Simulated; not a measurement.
## Surface bands of Pb(110), 9 layers, H below

Wanted: the surface levels of Pb(110), 9 layers, H below, and its levels against the vacuum.

Calculated with an electronic-structure code; plane-wave DFT, PBE, built-in PAW, in the first sound run; inputs show where later runs differ.

## Step 1: The starting structure

The cell holds 10 atoms: 9 Pb and 1 H. Its edges and angles: a = 4.950 Å, b = 3.500 Å, c = 32.901 Å, α = 90.0°, β = 90.0°, γ = 90.0°. Vacuum lies along c.

## Step 2: Relaxing the slab

The structure is relaxed first, because levels and dipoles at a surface follow the positions of the outer atoms.

Input file input.yaml:

```yaml
crystal:
  lattice:
    - [4.95, 0.0, 0.0]
    - [0.0, 3.5001785669, 0.0]
    - [0.0, 0.0, 32.9007142675]
  atoms:
    - { symbol: Pb, position: [0.0, 0.0, 0.3009053214] }
    - { symbol: Pb, position: [0.5, 0.5, 0.3540983697] }
    - { symbol: Pb, position: [0.0, 0.0, 0.407291418] }
    - { symbol: Pb, position: [0.5, 0.5, 0.4604844663] }
    - { symbol: Pb, position: [0.0, 0.0, 0.5136775146] }
    - { symbol: Pb, position: [0.5, 0.5, 0.5668705629] }
    - { symbol: Pb, position: [0.0, 0.0, 0.6200636112] }
    - { symbol: Pb, position: [0.5, 0.5, 0.6732566595] }
    - { symbol: Pb, position: [0.0, 0.0, 0.7264497078] }
    - { symbol: H, position: [0.5, 0.5, 0.2735502922] }
kpoints:
  mp_grid: { grid: [8, 12, 1] }
hamiltonian:
  xc: pbe
scf:
  occupations: { method: fermi_dirac, width: 0.1 }
  convergence: { dr2_threshold: 1.0e-08 }
efield:
  axis: 3
  dipole_correction: true
  ramp_position: 0.97
  ramp_width: 0.06
relax:
  f_tol: 0.01
  max_steps: 60
  constraints: [{ sites: [2, 3, 4, 5] }]
output:
  write_potential: true
  write_density: true
  volumetric_format: npy
```

Launch:

```console
$ dft run input.yaml --threads 4 --pin off --max-ram 6144MiB --backend cpu --events-out ev --progress --plain --runs-dir out
```

Numbers of over 12 decimals in the logs are rounded to 6 here.

What it wrote:

```text
Engine: dft, aarch64-unknown-linux-gnu
Pseudopotentials: kind: paw
Pseudopotential: Pb, paw, valence charge 14, recommended cutoff 420 eV (normal), Pb.paw
Pseudopotential: H, paw, valence charge 1, recommended cutoff 420 eV (normal), H.paw
Functional definition: PBE
  parameter kappa = 0.804
  parameter beta = 0.066725
  exchange = pbe_x(kappa = kappa, mu = beta*pi^2/3)
  correlation = pbe_c(beta = beta)
Crystal: 10 atoms, lattice volume = 570.034 Å³
Basis set: ecut = 420 eV, 11135 PW (Γ), exchange–correlation on 72×48×450 points (8 copies of the dense FFT grid, shifted against one another)
Bands: 77, of which v1, the nominal top of the filled ones, is band 64 counted from 1 (63 counted from 0)
Symmetry: 4 space group operations
Space group: Pmm2 (ITA 25), of the structure as read, at distance tolerance 8.3e-5 Å
k-points: 35 of 96
Non-local potential: Pb, projectors of the file, l = 0: 2, l = 1: 2, l = 2: 2, l = 3: 2
Non-local potential: H, projectors of the file, l = 0: 2, l = 1: 1
PAW form: soft (Blöchl's): semilocal exchange-correlation on the pseudo side does not see the compensation charge
PAW one-centre angular grid: Pb, 590 points (default); XC on 64 Gauss nodes
PAW one-centre angular grid: H, 110 points (default); XC on 64 Gauss nodes
Initial density: superposition of atomic densities (neutral atoms: chi_scale 0, normalization atom), corrected by the library's trained network
Initial wavefunctions: pseudopotential atomic-orbital guess
Functional: x = pbe(κ = 0.804, μ = 0.219515), c = pbe(β = 0.066725)
SCF iter   1: F=—  HF=-107171.431642 eV  |F-HF|=—  |Δ(HF+E_count)|=         —  Δρ=8.56e-4  dr2=6.06e-2  ethr=1.77e-3  p=0.108 e·Å  D=3.41e-2 V/Å  ΔV_dip=-1.12 eV  dr2_dipole=6.21e-3  V_vac-E_F(+/−)=3.57/4.69 eV  ⟨swp⟩=8.6  Hψ=11186  notcnv=0  defer=1
efield: sawtooth ramp at fractional position 0.9700 (set: `efield.ramp_position`, or a place that a band, a saddle search or an elastic batch's reference lends), width 0.0600; the density the first Hamiltonian is built on has a dipole p = 0.108 e·Å; the dipole correction subtracts the counter field D = 3.41e-2 V/Å, which shifts the + side's vacuum level by -1.12 eV against the − side's; the planar-averaged density in the ramp window peaks in size at 1.1e-5 e/Å³
preconditioner: auto → LDOS  [metal: Δε(μ)=0.014 eV  Ē_g=15.725 eV  σ=0.100 eV  W_gap=0.03  n_scr=78 (ndim 8)  ℏωp=17.5 eV  f_vac=0.466  D(μ)=5.60/eV (n_scr^D=22)  β→1.0]
SCF iter   2: F=—  HF=-107171.434202 eV  |F-HF|=—  |Δ(HF+E_count)|=   2.56e-3  Δρ=3.77e-4  dr2=3.43e-3  ethr=4.77e-5  p=0.096 e·Å  D=3.04e-2 V/Å  ΔV_dip=-1.00 eV  dr2_dipole=4.18e-6  V_vac-E_F(+/−)=3.61/4.61 eV  ⟨swp⟩=3.2  Hψ=5782  notcnv=0  defer=32
SCF iter   3: F=—  HF=-107171.434268 eV  |F-HF|=—  |Δ(HF+E_count)|=   6.58e-5  Δρ=3.75e-4  dr2=1.16e-3  ethr=2.70e-6  p=0.092 e·Å  D=2.92e-2 V/Å  ΔV_dip=-0.96 eV  dr2_dipole=6.81e-5  V_vac-E_F(+/−)=3.62/4.58 eV  ⟨swp⟩=2.0  Hψ=4963  notcnv=0  defer=32
SCF iter   4: F=—  HF=-107171.433946 eV  |F-HF|=—  |Δ(HF+E_count)|=   3.22e-4  Δρ=4.19e-5  dr2=2.30e-5  ethr=9.12e-7  p=0.092 e·Å  D=2.91e-2 V/Å  ΔV_dip=-0.96 eV  dr2_dipole=7.14e-7  V_vac-E_F(+/−)=3.62/4.58 eV  ⟨swp⟩=2.0  Hψ=4881  notcnv=0  defer=32
SCF iter   5: F=—  HF=-107171.433954 eV  |F-HF|=—  |Δ(HF+E_count)|=   8.16e-6  Δρ=1.84e-5  dr2=3.92e-6  ethr=1.81e-8  p=0.091 e·Å  D=2.89e-2 V/Å  ΔV_dip=-0.95 eV  dr2_dipole=5.91e-7  V_vac-E_F(+/−)=3.62/4.58 eV  ⟨swp⟩=2.1  Hψ=4961  notcnv=0  defer=32
SCF iter   6: F=—  HF=-107171.433925 eV  |F-HF|=—  |Δ(HF+E_count)|=   2.89e-5  Δρ=6.68e-6  dr2=6.46e-7  ethr=3.08e-9  p=0.091 e·Å  D=2.89e-2 V/Å  ΔV_dip=-0.95 eV  dr2_dipole=1.27e-7  V_vac-E_F(+/−)=3.63/4.57 eV  ⟨swp⟩=2.0  Hψ=4922  notcnv=0  defer=31
SCF iter   7: F=—  HF=-107171.433926 eV  |F-HF|=—  |Δ(HF+E_count)|=   1.69e-7  Δρ=1.71e-6  dr2=2.91e-8  ethr=5.08e-10  p=0.091 e·Å  D=2.88e-2 V/Å  ΔV_dip=-0.95 eV  dr2_dipole=7.72e-12  V_vac-E_F(+/−)=3.63/4.57 eV  ⟨swp⟩=3.0  Hψ=5353  notcnv=0  defer=31
SCF iter   8: F=-107171.433926 eV  HF=-107171.433926 eV  |F-HF|=1.15e-8  |Δ(HF+E_count)|=   3.88e-8  Δρ=6.75e-7  dr2=4.96e-9  ethr=7.87e-12  p=0.091 e·Å  D=2.88e-2 V/Å  ΔV_dip=-0.95 eV  dr2_dipole=1.89e-10  V_vac-E_F(+/−)=3.63/4.57 eV  ⟨swp⟩=9.6  Hψ=18997  notcnv=0
SCF 1 converged in 8 iterations: F = -107171.433926 eV  dr2 = 4.96e-9
  greatest PAW one-centre occupation: 0.980 electrons in one spin orbital (limit 2), on the Pb atom at site 0 (counted from 0), in its partial waves of l = 2
relax step   1: F+E_penalty+E_count = -107171.43392560 eV  Δ(F+E_penalty+E_count) = +0.000e0 eV  max|allowed force component| = 7.454e-1 eV/Å  Δτ_max = 0.0000 Å  (8 SCF iters, accepted)
Initial density: handed on by an earlier stage of this run
Initial wavefunctions: those handed on with the density
iter 1 solved again at ethr=2.82e-4 eV; its pass at ethr=3.10e-3 eV (dr2=3.58e-1 eV) is discarded
SCF iter   1: F=—  HF=-107171.698552 eV  |F-HF|=—  |Δ(HF+E_count)|=         —  Δρ=2.04e-3  dr2=3.57e-1  ethr=2.82e-4  p=0.091 e·Å  D=2.88e-2 V/Å  ΔV_dip=-0.95 eV  dr2_dipole=3.31e-1  V_vac-E_F(+/−)=3.61/4.56 eV  ⟨swp⟩=1.0  Hψ=10364  notcnv=0  defer=19
efield: sawtooth ramp at fractional position 0.9700 (set: `efield.ramp_position`, or a place that a band, a saddle search or an elastic batch's reference lends), width 0.0600; the density the first Hamiltonian is built on has a dipole p = 0.091 e·Å; the dipole correction subtracts the counter field D = 2.88e-2 V/Å, which shifts the + side's vacuum level by -0.95 eV against the − side's; the planar-averaged density in the ramp window peaks in size at 5.4e-7 e/Å³
preconditioner: auto → LDOS  [metal: Δε(μ)=0.016 eV  Ē_g=15.719 eV  σ=0.100 eV  W_gap=0.04  n_scr=78 (ndim 8)  ℏωp=17.5 eV  f_vac=0.463  D(μ)=5.67/eV (n_scr^D=24)  β→1.0]
SCF iter   2: F=—  HF=-107171.681857 eV  |F-HF|=—  |Δ(HF+E_count)|=   1.67e-2  Δρ=6.27e-4  dr2=8.50e-3  ethr=2.81e-4  p=0.051 e·Å  D=1.61e-2 V/Å  ΔV_dip=-0.53 eV  dr2_dipole=1.11e-3  V_vac-E_F(+/−)=3.68/4.21 eV  ⟨swp⟩=1.9  Hψ=2805  notcnv=0  defer=19
SCF iter   3: F=—  HF=-107171.682269 eV  |F-HF|=—  |Δ(HF+E_count)|=   4.12e-4  Δρ=4.34e-4  dr2=2.14e-3  ethr=6.70e-6  p=0.046 e·Å  D=1.45e-2 V/Å  ΔV_dip=-0.48 eV  dr2_dipole=1.54e-6  V_vac-E_F(+/−)=3.68/4.16 eV  ⟨swp⟩=2.1  Hψ=4967  notcnv=0  defer=19
SCF iter   4: F=—  HF=-107171.681811 eV  |F-HF|=—  |Δ(HF+E_count)|=   4.58e-4  Δρ=1.37e-4  dr2=3.36e-4  ethr=1.69e-6  p=0.045 e·Å  D=1.41e-2 V/Å  ΔV_dip=-0.47 eV  dr2_dipole=4.31e-5  V_vac-E_F(+/−)=3.68/4.14 eV  ⟨swp⟩=2.0  Hψ=4940  notcnv=0  defer=21
[...]
SCF iter   6: F=—  HF=-107171.872049 eV  |F-HF|=—  |Δ(HF+E_count)|=   6.41e-6  Δρ=1.14e-5  dr2=1.37e-6  ethr=3.33e-8  p=0.017 e·Å  D=5.54e-3 V/Å  ΔV_dip=-0.18 eV  dr2_dipole=7.08e-8  V_vac-E_F(+/−)=3.69/3.88 eV  ⟨swp⟩=2.0  Hψ=3632  notcnv=0  defer=28
SCF iter   7: F=—  HF=-107171.872022 eV  |F-HF|=—  |Δ(HF+E_count)|=   2.76e-5  Δρ=2.13e-6  dr2=4.26e-8  ethr=1.08e-9  p=0.017 e·Å  D=5.51e-3 V/Å  ΔV_dip=-0.18 eV  dr2_dipole=1.95e-10  V_vac-E_F(+/−)=3.69/3.87 eV  ⟨swp⟩=2.2  Hψ=4852  notcnv=0  defer=24
SCF iter   8: F=-107171.872022 eV  HF=-107171.872022 eV  |F-HF|=1.80e-9  |Δ(HF+E_count)|=   1.98e-8  Δρ=7.15e-7  dr2=5.05e-9  ethr=7.87e-12  p=0.017 e·Å  D=5.50e-3 V/Å  ΔV_dip=-0.18 eV  dr2_dipole=7.82e-10  V_vac-E_F(+/−)=3.69/3.87 eV  ⟨swp⟩=9.8  Hψ=19625  notcnv=0
SCF 3 converged in 8 iterations: F = -107171.872022 eV  dr2 = 5.05e-9
  greatest PAW one-centre occupation: 0.979 electrons in one spin orbital (limit 2), on the Pb atom at site 0 (counted from 0), in its partial waves of l = 2
relax step   3: F+E_penalty+E_count = -107171.87202158 eV  Δ(F+E_penalty+E_count) = -1.903e-1 eV  max|allowed force component| = 2.114e-1 eV/Å  Δτ_max = 0.1997 Å  (8 SCF iters, accepted)
[...]
relax step   4: F+E_penalty+E_count = -107171.87098062 eV  Δ(F+E_penalty+E_count) = +1.041e-3 eV  max|allowed force component| = 3.393e-1 eV/Å  Δτ_max = 0.0794 Å  (7 SCF iters, rejected (line search))
[...]
relax step   5: F+E_penalty+E_count = -107171.88004881 eV  Δ(F+E_penalty+E_count) = -8.027e-3 eV  max|allowed force component| = 6.985e-2 eV/Å  Δτ_max = 0.0388 Å  (7 SCF iters, accepted)
SCF iter   1: F=—  HF=-107171.882248 eV  |F-HF|=—  |Δ(HF+E_count)|=         —  Δρ=4.46e-4  dr2=9.58e-3  ethr=8.18e-5  p=0.018 e·Å  D=5.77e-3 V/Å  ΔV_dip=-0.19 eV  dr2_dipole=5.60e-3  V_vac-E_F(+/−)=3.70/3.89 eV  ⟨swp⟩=3.6  Hψ=6724  notcnv=0  defer=42
efield: sawtooth ramp at fractional position 0.9700 (set: `efield.ramp_position`, or a place that a band, a saddle search or an elastic batch's reference lends), width 0.0600; the density the first Hamiltonian is built on has a dipole p = 0.018 e·Å; the dipole correction subtracts the counter field D = 5.77e-3 V/Å, which shifts the + side's vacuum level by -0.19 eV against the − side's; the planar-averaged density in the ramp window peaks in size at 1.1e-6 e/Å³
preconditioner: auto → LDOS  [metal: Δε(μ)=0.033 eV  Ē_g=15.732 eV  σ=0.100 eV  W_gap=0.08  n_scr=78 (ndim 8)  ℏωp=17.5 eV  f_vac=0.468  D(μ)=5.69/eV (n_scr^D=24)  β→1.0]
SCF iter   2: F=—  HF=-107171.881925 eV  |F-HF|=—  |Δ(HF+E_count)|=   3.23e-4  Δρ=1.13e-4  dr2=1.96e-4  ethr=7.54e-6  p=0.021 e·Å  D=6.54e-3 V/Å  ΔV_dip=-0.22 eV  dr2_dipole=2.67e-5  V_vac-E_F(+/−)=3.69/3.91 eV  ⟨swp⟩=1.4  Hψ=3168  notcnv=0  defer=42
SCF iter   3: F=—  HF=-107171.881924 eV  |F-HF|=—  |Δ(HF+E_count)|=   1.04e-6  Δρ=7.02e-5  dr2=3.67e-5  ethr=1.54e-7  p=0.020 e·Å  D=6.49e-3 V/Å  ΔV_dip=-0.21 eV  dr2_dipole=2.97e-7  V_vac-E_F(+/−)=3.69/3.91 eV  ⟨swp⟩=2.1  Hψ=4935  notcnv=0  defer=42
SCF iter   4: F=—  HF=-107171.881919 eV  |F-HF|=—  |Δ(HF+E_count)|=   4.79e-6  Δρ=1.90e-5  dr2=3.84e-6  ethr=2.89e-8  p=0.020 e·Å  D=6.50e-3 V/Å  ΔV_dip=-0.21 eV  dr2_dipole=1.19e-7  V_vac-E_F(+/−)=3.69/3.91 eV  ⟨swp⟩=2.3  Hψ=4906  notcnv=0  defer=42
SCF iter   5: F=—  HF=-107171.881894 eV  |F-HF|=—  |Δ(HF+E_count)|=   2.56e-5  Δρ=4.87e-6  dr2=2.65e-7  ethr=3.02e-9  p=0.020 e·Å  D=6.49e-3 V/Å  ΔV_dip=-0.21 eV  dr2_dipole=6.91e-8  V_vac-E_F(+/−)=3.69/3.90 eV  ⟨swp⟩=2.0  Hψ=4929  notcnv=0  defer=42
SCF iter   6: F=—  HF=-107171.881894 eV  |F-HF|=—  |Δ(HF+E_count)|=   1.10e-7  Δρ=1.54e-6  dr2=1.99e-8  ethr=2.08e-10  p=0.020 e·Å  D=6.48e-3 V/Å  ΔV_dip=-0.21 eV  dr2_dipole=3.75e-10  V_vac-E_F(+/−)=3.69/3.90 eV  ⟨swp⟩=2.1  Hψ=4913  notcnv=0  defer=42
SCF iter   7: F=-107171.881894 eV  HF=-107171.881894 eV  |F-HF|=4.07e-9  |Δ(HF+E_count)|=   4.03e-9  Δρ=3.05e-7  dr2=7.93e-10  ethr=7.87e-12  p=0.020 e·Å  D=6.48e-3 V/Å  ΔV_dip=-0.21 eV  dr2_dipole=2.59e-11  V_vac-E_F(+/−)=3.69/3.90 eV  ⟨swp⟩=9.4  Hψ=19032  notcnv=0
SCF 6 converged in 7 iterations: F = -107171.881894 eV  dr2 = 7.93e-10
relax step   6: F+E_penalty+E_count = -107171.88189386 eV  Δ(F+E_penalty+E_count) = -1.845e-3 eV  max|allowed force component| = 5.644e-3 eV/Å  Δτ_max = 0.0413 Å  (7 SCF iters, accepted)
NSCF: frozen V_eff on 35 k-points
the band table was solved once a step of the walk had ended and its energy, with any forces and stress, was formed, with the checks that follow a solve (12689 applications of the Hamiltonian). They found nothing against the state; the energy, forces and stress were not computed again (output.eigenvalues in the input reference)
SCF converged after 7 iterations
Free energy (F): -107171.881894 eV
Harris-Foulkes:  -107171.881894 eV  (|F-HF|=4.07e-9)
Internal energy: -107171.697460 eV  (E = F + TS)
E sigma→0 (E₀):  -107171.789677 eV
Entropy (-TS):   -0.184433 eV (-18.443 meV/atom)
Fermi energy:    3.300739 eV
Dipole field:    D = 0.006476 V/Å  (p = 0.020400 e·Å, saw-weighted, corrected)
Work function:   Φ+ = 3.6916 eV   Φ− = 3.9046 eV
Levels:          The Fermi level and band energies are counted from a zero that moves with the ramp; work functions are not
--- Per-component energies (eV) ---
  E_band       = -1293.913897
  E_kinetic    = 2609.961657
  E_local      = -129077.346169  (includes V_loc(G=0)·N_el)
  E_nonlocal   = 3147.298909
  E_hartree    = 63119.960684
  E_xc         = -1993.279237
  E_vxc        = -1200.313792  (∫ρ·V_xc dr)
  E_paw        = -93650.433354  (= ΣΔE_a)
  E_vpaw       = -3013.123507  (= ΣTr[D̂ρ^β])
  E_aug_tail   = -0.000608  (compensation charges beyond the density's cutoff)
  E_efield     = 0.000066  (sawtooth field / dipole correction)
  E_vefield    = -0.308082  (∫n·V_field dr)
  E_ewald      = 48672.140590
  E_smearing   = -0.184433  (= −TS)
  E_closure    = -0.000000  (closes the sum)
  Σ components = -107171.881894   (vs F -107171.881894, Δ=0.00e0)
--- Forces (eV/Å), atoms counted from 1 ---
  atom   1  Pb     0.00000000     0.00000000    -0.00043846
  atom   2  Pb     0.00000000     0.00000000     0.00145206
  atom   3  Pb     0.00000000     0.00000000    -0.04705773
  atom   4  Pb     0.00000000     0.00000000    -0.18985197
  atom   5  Pb     0.00000000     0.00000000     0.04387645
  atom   6  Pb     0.00000000     0.00000000     0.19405252
  atom   7  Pb     0.00000000     0.00000000     0.00564449
  atom   8  Pb     0.00000000     0.00000000    -0.00310644
  atom   9  Pb     0.00000000     0.00000000    -0.00422013
  atom  10  H      0.00000000     0.00000000    -0.00034783
  max |Σ_I F_I| component: 2.95e-6 eV/Å
--- Band table (eV; the first three rows and the last of 35) ---
  k-point 0: bands = [... 60 lower, 2.3490, 2.6182, 3.4579, 3.6359, 3.7761, 4.5516, 5.3960, 5.4847, ... 9 higher]
  k-point 1: bands = [... 60 lower, 2.4428, 2.6656, 3.5333, 3.6570, 3.8554, 4.6446, 4.8193, 5.2601, ... 9 higher]
  k-point 2: bands = [... 60 lower, 2.7197, 2.7336, 3.3533, 3.6098, 3.8670, 3.9916, 4.0858, 4.4264, ... 9 higher]
  k-point 34: bands = [... 60 lower, 0.9015, 1.1514, 1.1830, 1.8925, 2.3875, 2.7495, 3.3650, 3.6349, ... 9 higher]
--- Relaxed structure (6 steps of the walk, 5 accepted, 0 SCFs on fresh bases) ---
  F+E_penalty+E_count = -107171.88189386 eV   max|allowed force component| = 5.644e-3 eV/Å
  atoms:
    - { symbol: Pb, position: [0.0, 0.0, 0.297279] }
    - { symbol: Pb, position: [0.5, 0.5, 0.344281] }
    - { symbol: Pb, position: [0.0, 0.0, 0.407291418] }
    - { symbol: Pb, position: [0.5, 0.5, 0.4604844663] }
    - { symbol: Pb, position: [0.0, 0.0, 0.513678] }
    - { symbol: Pb, position: [0.5, 0.5, 0.5668705629] }
    - { symbol: Pb, position: [0.0, 0.0, 0.623357] }
    - { symbol: Pb, position: [0.5, 0.5, 0.679411] }
    - { symbol: Pb, position: [0.0, 0.0, 0.726108] }
    - { symbol: H, position: [0.5, 0.5, 0.283964] }
```

The job ended after 6.5 min (4 threads of Arm Neoverse N1, shared host; peak memory 2 GiB; 26 min of CPU time).

The steps of the relaxation:

| step | energy less that of the first step (eV) | largest force component (eV/Å) |
| --- | --- | --- |
| 1 | 0.0000 | 0.7454 |
| 2 | -0.2478 | 0.7522 |
| 3 | -0.4381 | 0.2114 |
| 4 | -0.4371 | 0.3393 |
| 5 | -0.4461 | 0.0698 |
| 6 | -0.4480 | 0.0056 |

Relaxation step 4 was tried and not accepted.

The run keeps the 4 symmetry operations that it works with, so distortions that break them were not tested.

The atoms that moved most (Å):

| atom | dx | dy | dz | length |
| --- | --- | --- | --- | --- |
| H10 | 0.000 | 0.000 | 0.343 | 0.343 |
| Pb2 | 0.000 | 0.000 | -0.323 | 0.323 |
| Pb8 | 0.000 | 0.000 | 0.202 | 0.202 |
| Pb1 | 0.000 | 0.000 | -0.119 | 0.119 |
| Pb7 | 0.000 | 0.000 | 0.108 | 0.108 |
| Pb9 | 0.000 | 0.000 | -0.011 | 0.011 |

This step gave:

* energy at zero smearing: -107171.7897 eV
* work function, upper face: 3.692 eV
* work function, lower face: 3.905 eV
* dipole along the normal: 0.02040 e·Å
* step between the vacuum levels: -0.2130 eV

The relaxation took 6 steps and lowered the energy by 0.45 eV; the largest force on the free atoms ends at 0.0056 eV/Å.

The work function of the upper face is 3.69 eV.

[end of part 1 of 3]

[Logs are printed without paths, hosts, clocks, repeated set-up lines and the standing remarks that a program may print on its own settings, such as how far it seeks lower states.]

[Hosts, paths, dates, database ids (printed as entryN), source tags and the programs' standing remarks are cut or masked in the printed files.]

[Maps of the electrostatic potential energy from the program leave out the sawtooth potential of an applied field or a dipole correction, so their vacuum need not be flat; planar profiles and work functions include it.]
